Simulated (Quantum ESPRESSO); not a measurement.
# Band extrema and thermoelectric coefficients of AlGaN2 ([0001] superlattice of 2 + 2 bilayers, cell built by hand), part 4 of 7

Wanted: the gap, valleys, effective masses and constant-relaxation-time transport of AlGaN2 ([0001] superlattice of 2 + 2 bilayers, cell built by hand).

Quantum ESPRESSO 7.5; DFT PBEsol, scalar-relativistic, plane waves, GBRV ultrasoft pseudopotentials.

So far, gap on the ground-state mesh (eV): step 2 (a first look on a coarse mesh) 2.73; step 3 (relaxation) 2.72. The relaxed cell has a = 3.147, c = 10.186 Å (conventional setting).

The structure was built from a prototype and need not be the compound's stable phase.

## (5) Bands over the whole zone

Transport needs the bands over the whole zone. They are solved at fixed density on 18×18×4 points, with empty bands.

File nscf.in:

```
&CONTROL
  verbosity = 'high'
  calculation = 'nscf'
  prefix      = 'x'
  outdir      = './tmp'
  pseudo_dir  = './pseudo'
/
&SYSTEM
  nbnd = 46
  ibrav       = 0
  nat         = 8
  ntyp        = 3
  ecutwfc     = 45.0
  ecutrho     = 270.0
  occupations = 'fixed'
/
&ELECTRONS
  diago_full_acc = .true.
  diago_thr_init = 1.0d-9
  conv_thr         = 1.0d-12
  mixing_beta      = 0.7
  electron_maxstep = 100
/
ATOMIC_SPECIES
 Ga     69.7230  Ga.upf
 Al     26.9815  Al.upf
 N      14.0070  N.upf
CELL_PARAMETERS angstrom
     3.147260835    0.000000000    0.000000000
    -1.573630418    2.725607836    0.000000000
     0.000000000    0.000000000   10.186473753
ATOMIC_POSITIONS crystal
 Ga     0.333333333   0.666666667  -0.003573580
 Ga     0.666666667   0.333333333   0.252428669
 Al     0.333333333   0.666666667   0.501846374
 Al     0.666666667   0.333333333   0.745540454
 N      0.333333333   0.666666667   0.188552451
 N      0.666666667   0.333333333   0.445164408
 N      0.333333333   0.666666667   0.688162608
 N      0.666666667   0.333333333   0.931878617
K_POINTS automatic
 18 18 4 0 0 0
```

On the command line:

```bash
$ OMP_NUM_THREADS=1 mpirun -n 4 pw.x -nk 4 -in nscf.in > nscf.out
```

Log:

```text
[banner, memory and clock lines left out]
Program PWSCF v.7.5

     Atomic positions and unit cell read from directory:
     ./tmp/x.save/

     Message from routine setup:
     using ibrav=0 with symmetry is DISCOURAGED, use correct ibrav instead

     G-vector sticks info

     bravais-lattice index     =            0
     lattice parameter (alat)  =       5.9475  a.u.
     unit-cell volume          =     589.6802 (a.u.)^3
     number of atoms/cell      =            8
     number of atomic types    =            3
     number of electrons       =        64.00
     number of Kohn-Sham states=           46
     kinetic-energy cutoff     =      45.0000  Ry
     charge density cutoff     =     270.0000  Ry
     Exchange-correlation= SLA  PW   PSX  PSC
                           (   1   4  10   8   0   0   0)

     celldm(1)=   5.947461  celldm(2)=   0.000000  celldm(3)=   0.000000
     celldm(4)=   0.000000  celldm(5)=   0.000000  celldm(6)=   0.000000

     crystal axes: (cart. coord. in units of alat)
               a(1) = (   1.000000   0.000000   0.000000 )
               a(2) = (  -0.500000   0.866025   0.000000 )
               a(3) = (   0.000000   0.000000   3.236616 )

     reciprocal axes: (cart. coord. in units 2 pi/alat)
               b(1) = (  1.000000  0.577350 -0.000000 )
               b(2) = (  0.000000  1.154701  0.000000 )
               b(3) = (  0.000000 -0.000000  0.308965 )

     PseudoPot. # 1 for Ga read from file:
     ./pseudo/Ga.upf
     Pseudo is Ultrasoft + core correction, Zval = 19.0
     Using radial grid of  871 points,  6 beta functions with:
                l(1) =   0
                l(2) =   0
                l(3) =   1
                l(4) =   1
                l(5) =   2
                l(6) =   2
     Q(r) pseudized with  8 coefficients,  rinner =    1.250   1.250   1.250
                                                       1.250   1.250

     PseudoPot. # 2 for Al read from file:
     ./pseudo/Al.upf
     Pseudo is Ultrasoft + core correction, Zval =  3.0
     Using radial grid of  893 points,  3 beta functions with:
                l(1) =   0
                l(2) =   1
                l(3) =   2
     Q(r) pseudized with  8 coefficients,  rinner =    0.900   0.900   0.900
                                                       0.900   0.900

     PseudoPot. # 3 for N  read from file:
     ./pseudo/N.upf
     Pseudo is Ultrasoft + core correction, Zval =  5.0
     Using radial grid of  729 points,  4 beta functions with:
                l(1) =   0
                l(2) =   0
                l(3) =   1
                l(4) =   1
     Q(r) pseudized with  8 coefficients,  rinner =    0.900   0.900   0.900

     atomic species   valence    mass     pseudopotential
     Ga               19.00    69.72300     Ga( 1.00)
     Al                3.00    26.98150     Al( 1.00)
     N                 5.00    14.00700     N ( 1.00)

      6 Sym. Ops. (no inversion) found

   Cartesian axes

     site n.     atom                  positions (alat units)
         1        Ga     tau(   1) = (  -0.0000000   0.5773503  -0.0115663  )
         2        Ga     tau(   2) = (   0.5000000   0.2886751   0.8170146  )
         3        Al     tau(   3) = (  -0.0000000   0.5773503   1.6242838  )
         4        Al     tau(   4) = (   0.5000000   0.2886751   2.4130279  )
         5        N      tau(   5) = (  -0.0000000   0.5773503   0.6102718  )
         6        N      tau(   6) = (   0.5000000   0.2886751   1.4408261  )
         7        N      tau(   7) = (  -0.0000000   0.5773503   2.2273179  )
         8        N      tau(   8) = (   0.5000000   0.2886751   3.0161329  )

   Crystallographic axes

     site n.     atom                  positions (cryst. coord.)
         1        Ga     tau(   1) = (  0.3333333  0.6666667 -0.0035736  )
         2        Ga     tau(   2) = (  0.6666667  0.3333333  0.2524287  )
         3        Al     tau(   3) = (  0.3333333  0.6666667  0.5018464  )
         4        Al     tau(   4) = (  0.6666667  0.3333333  0.7455405  )
         5        N      tau(   5) = (  0.3333333  0.6666667  0.1885525  )
         6        N      tau(   6) = (  0.6666667  0.3333333  0.4451644  )
         7        N      tau(   7) = (  0.3333333  0.6666667  0.6881626  )
         8        N      tau(   8) = (  0.6666667  0.3333333  0.9318786  )

     number of k points=   138
                       cart. coord. in units 2pi/alat
        k(    1) = (   0.0000000   0.0000000   0.0000000), wk =   0.0015432
        k(    2) = (   0.0000000   0.0000000   0.0772412), wk =   0.0030864
        k(    3) = (   0.0000000   0.0000000  -0.1544824), wk =   0.0015432
        k(    4) = (   0.0000000   0.0641500   0.0000000), wk =   0.0092593
        k(    5) = (   0.0000000   0.0641500   0.0772412), wk =   0.0092593
        k(    6) = (   0.0000000   0.0641500  -0.1544824), wk =   0.0092593
        [...]

                       cryst. coord.
        k(    1) = (   0.0000000   0.0000000   0.0000000), wk =   0.0015432
        k(    2) = (   0.0000000   0.0000000   0.2500000), wk =   0.0030864
        k(    3) = (   0.0000000   0.0000000  -0.5000000), wk =   0.0015432
        k(    4) = (   0.0000000   0.0555556   0.0000000), wk =   0.0092593
        k(    5) = (   0.0000000   0.0555556   0.2500000), wk =   0.0092593
        k(    6) = (   0.0000000   0.0555556  -0.5000000), wk =   0.0092593
        [...]

     Dense  grid:    44261 G-vectors     FFT dimensions: (  32,  32, 108)

     Smooth grid:    24011 G-vectors     FFT dimensions: (  25,  25,  90)

     Dynamical RAM for                 wfc:       2.11 MB

     Dynamical RAM for     wfc (w. buffer):       2.11 MB

     Dynamical RAM for           str. fact:       2.03 MB

     Dynamical RAM for           local pot:       0.00 MB

     Dynamical RAM for          nlocal pot:       3.94 MB

     Dynamical RAM for                qrad:       3.96 MB

     Dynamical RAM for          rho,v,vnew:       4.56 MB

     Dynamical RAM for           G-vectors:       2.72 MB

     Dynamical RAM for          h,s,v(r/c):       0.39 MB

     Dynamical RAM for          <psi|beta>:       0.06 MB

     Dynamical RAM for                 psi:       4.22 MB

     Dynamical RAM for                hpsi:       4.22 MB

     Dynamical RAM for                spsi:       4.22 MB

     Dynamical RAM for      wfcinit/wfcrot:       4.27 MB

     Dynamical RAM for           addusdens:      32.59 MB

     The potential is recalculated from file :
     ./tmp/x.save/charge-density

     Starting wfcs are   48 randomized atomic wfcs

     Band Structure Calculation
     Davidson diagonalization with overlap

     Computing kpt #:     1  of    35 on this pool

     Computing kpt #:     2  of    35 on this pool

     Computing kpt #:     3  of    35 on this pool

     Computing kpt #:     4  of    35 on this pool

     Computing kpt #:     5  of    35 on this pool

     Computing kpt #:     6  of    35 on this pool

     Computing kpt #:     7  of    35 on this pool

     Computing kpt #:     8  of    35 on this pool

     Computing kpt #:     9  of    35 on this pool

     Computing kpt #:    10  of    35 on this pool

     Computing kpt #:    11  of    35 on this pool

     Computing kpt #:    12  of    35 on this pool

     Computing kpt #:    13  of    35 on this pool

     Computing kpt #:    14  of    35 on this pool

     Computing kpt #:    15  of    35 on this pool

     Computing kpt #:    16  of    35 on this pool

[...]
Computing kpt #:    28  of    35 on this pool

     Computing kpt #:    29  of    35 on this pool

     Computing kpt #:    30  of    35 on this pool

     Computing kpt #:    31  of    35 on this pool

     Computing kpt #:    32  of    35 on this pool

     Computing kpt #:    33  of    35 on this pool

     Computing kpt #:    34  of    35 on this pool

     Computing kpt #:    35  of    35 on this pool

     ethr =  1.00E-09,  avg # of iterations = 36.7

     End of band structure calculation

          k = 0.0000 0.0000 0.0000 (  3029 PWs)   bands (ev):

   -83.2561 -83.2505 -83.2505 -83.1497 -83.1463 -83.1463  -6.6866  -6.0535
    -5.8892  -4.9901  -4.1427  -4.1427  -4.0212  -4.0212  -3.9278  -3.8509
    -3.8509  -3.7263  -3.7263  -2.9792   2.3205   5.3312   5.4099   7.8529
     7.8529   8.2407   8.2407   8.6410   8.6410   8.9741   9.1396   9.1396
    11.8566  13.7692  14.3326  14.8666  17.9902  18.1124  18.9162  19.4032
    19.4032  19.7329  19.7329  19.8497  19.8497  20.8223

          k = 0.0000 0.0000 0.0772 (  2999 PWs)   bands (ev):

   -83.2557 -83.2505 -83.2505 -83.1492 -83.1463 -83.1463  -6.6476  -6.2019
    -5.7876  -4.9744  -4.1427  -4.1427  -4.0212  -4.0212  -3.8761  -3.8509
    -3.8509  -3.7263  -3.7263  -3.0627   2.5526   4.3197   6.4755   7.8631
     7.8631   8.2116   8.2116   8.5720   8.6689   8.6689   9.1308   9.1308
    12.1812  13.5775  14.2533  14.8980  17.9513  18.3975  18.9405  19.3443
    19.3443  19.6128  19.6128  20.1457  20.1457  20.4147

          k = 0.0000 0.0000-0.1545 (  3042 PWs)   bands (ev):

   -83.2560 -83.2507 -83.2507 -83.1495 -83.1465 -83.1465  -6.5896  -6.3225
    -5.7334  -4.9588  -4.1427  -4.1427  -4.0212  -4.0212  -3.8509  -3.8509
    -3.8105  -3.7263  -3.7263  -3.1590   2.9583   3.6496   7.3111   7.8745
     7.8745   7.9064   8.1836   8.1836   8.6952   8.6952   9.1212   9.1212
    12.6317  13.2152  14.2172  14.9098  18.0044  18.5086  19.2284  19.2922
    19.2922  19.5768  19.5768  19.8544  20.4529  20.4529

          k = 0.0000 0.0642 0.0000 (  3023 PWs)   bands (ev):

   -83.2560 -83.2506 -83.2505 -83.1495 -83.1464 -83.1463  -6.6526  -6.0313
    -5.8619  -4.9694  -4.1369  -4.1366  -4.0201  -4.0148  -3.9237  -3.8513
    -3.8421  -3.7322  -3.7264  -2.9570   2.3666   5.3270   5.4066   7.6722
     7.8032   8.0894   8.2142   8.4463   8.5868   8.8655   8.9710   9.1058
    12.0930  13.9550  14.4711  15.0056  17.8853  17.9532  18.6800  19.1854
    19.4988  19.7042  19.8194  19.8831  19.9424  20.8832

     [... levels at further points cut ...]
          k =-0.2778-0.5453 0.0772 (  2976 PWs)   bands (ev):

   -83.2556 -83.2515 -83.2512 -83.1492 -83.1472 -83.1470  -5.7056  -5.4172
    -4.7365  -4.0602  -3.9775  -3.9086  -3.8942  -3.8469  -3.8255  -3.7932
    -3.7505  -3.2142  -2.1937  -2.0195   3.1133   3.2745   3.8438   4.3430
     4.5524   4.7747   5.5405   6.1764   6.3815   6.8390   7.4545   7.7530
    14.1718  15.2211  15.7555  16.3364  16.6569  17.1849  17.6461  17.9857
    18.4377  18.6545  19.9615  20.0879  21.4091  22.1798

     highest occupied, lowest unoccupied level (ev):     9.1396   11.8566

     XML data file, pseudopotentials, collected wavefunctions
```

It took 80 s on 4 MPI ranks of Arm Neoverse V1, shared host; peak memory 0.09 GiB; 5.3 min of CPU time.

This step gave:

```
gap on the band mesh : 2.717 eV
```

[end of part 4 of 7]

[Launcher and loader lines and one remark on files are left out of these logs.]

[Logs are printed without paths, hosts, clocks, repeated set-up lines and the standing remarks that a program may print on its own settings, such as how far it seeks lower states.]

[Hosts, paths, dates, database ids (printed as entryN), source tags and the programs' standing remarks are cut or masked in the printed files.]
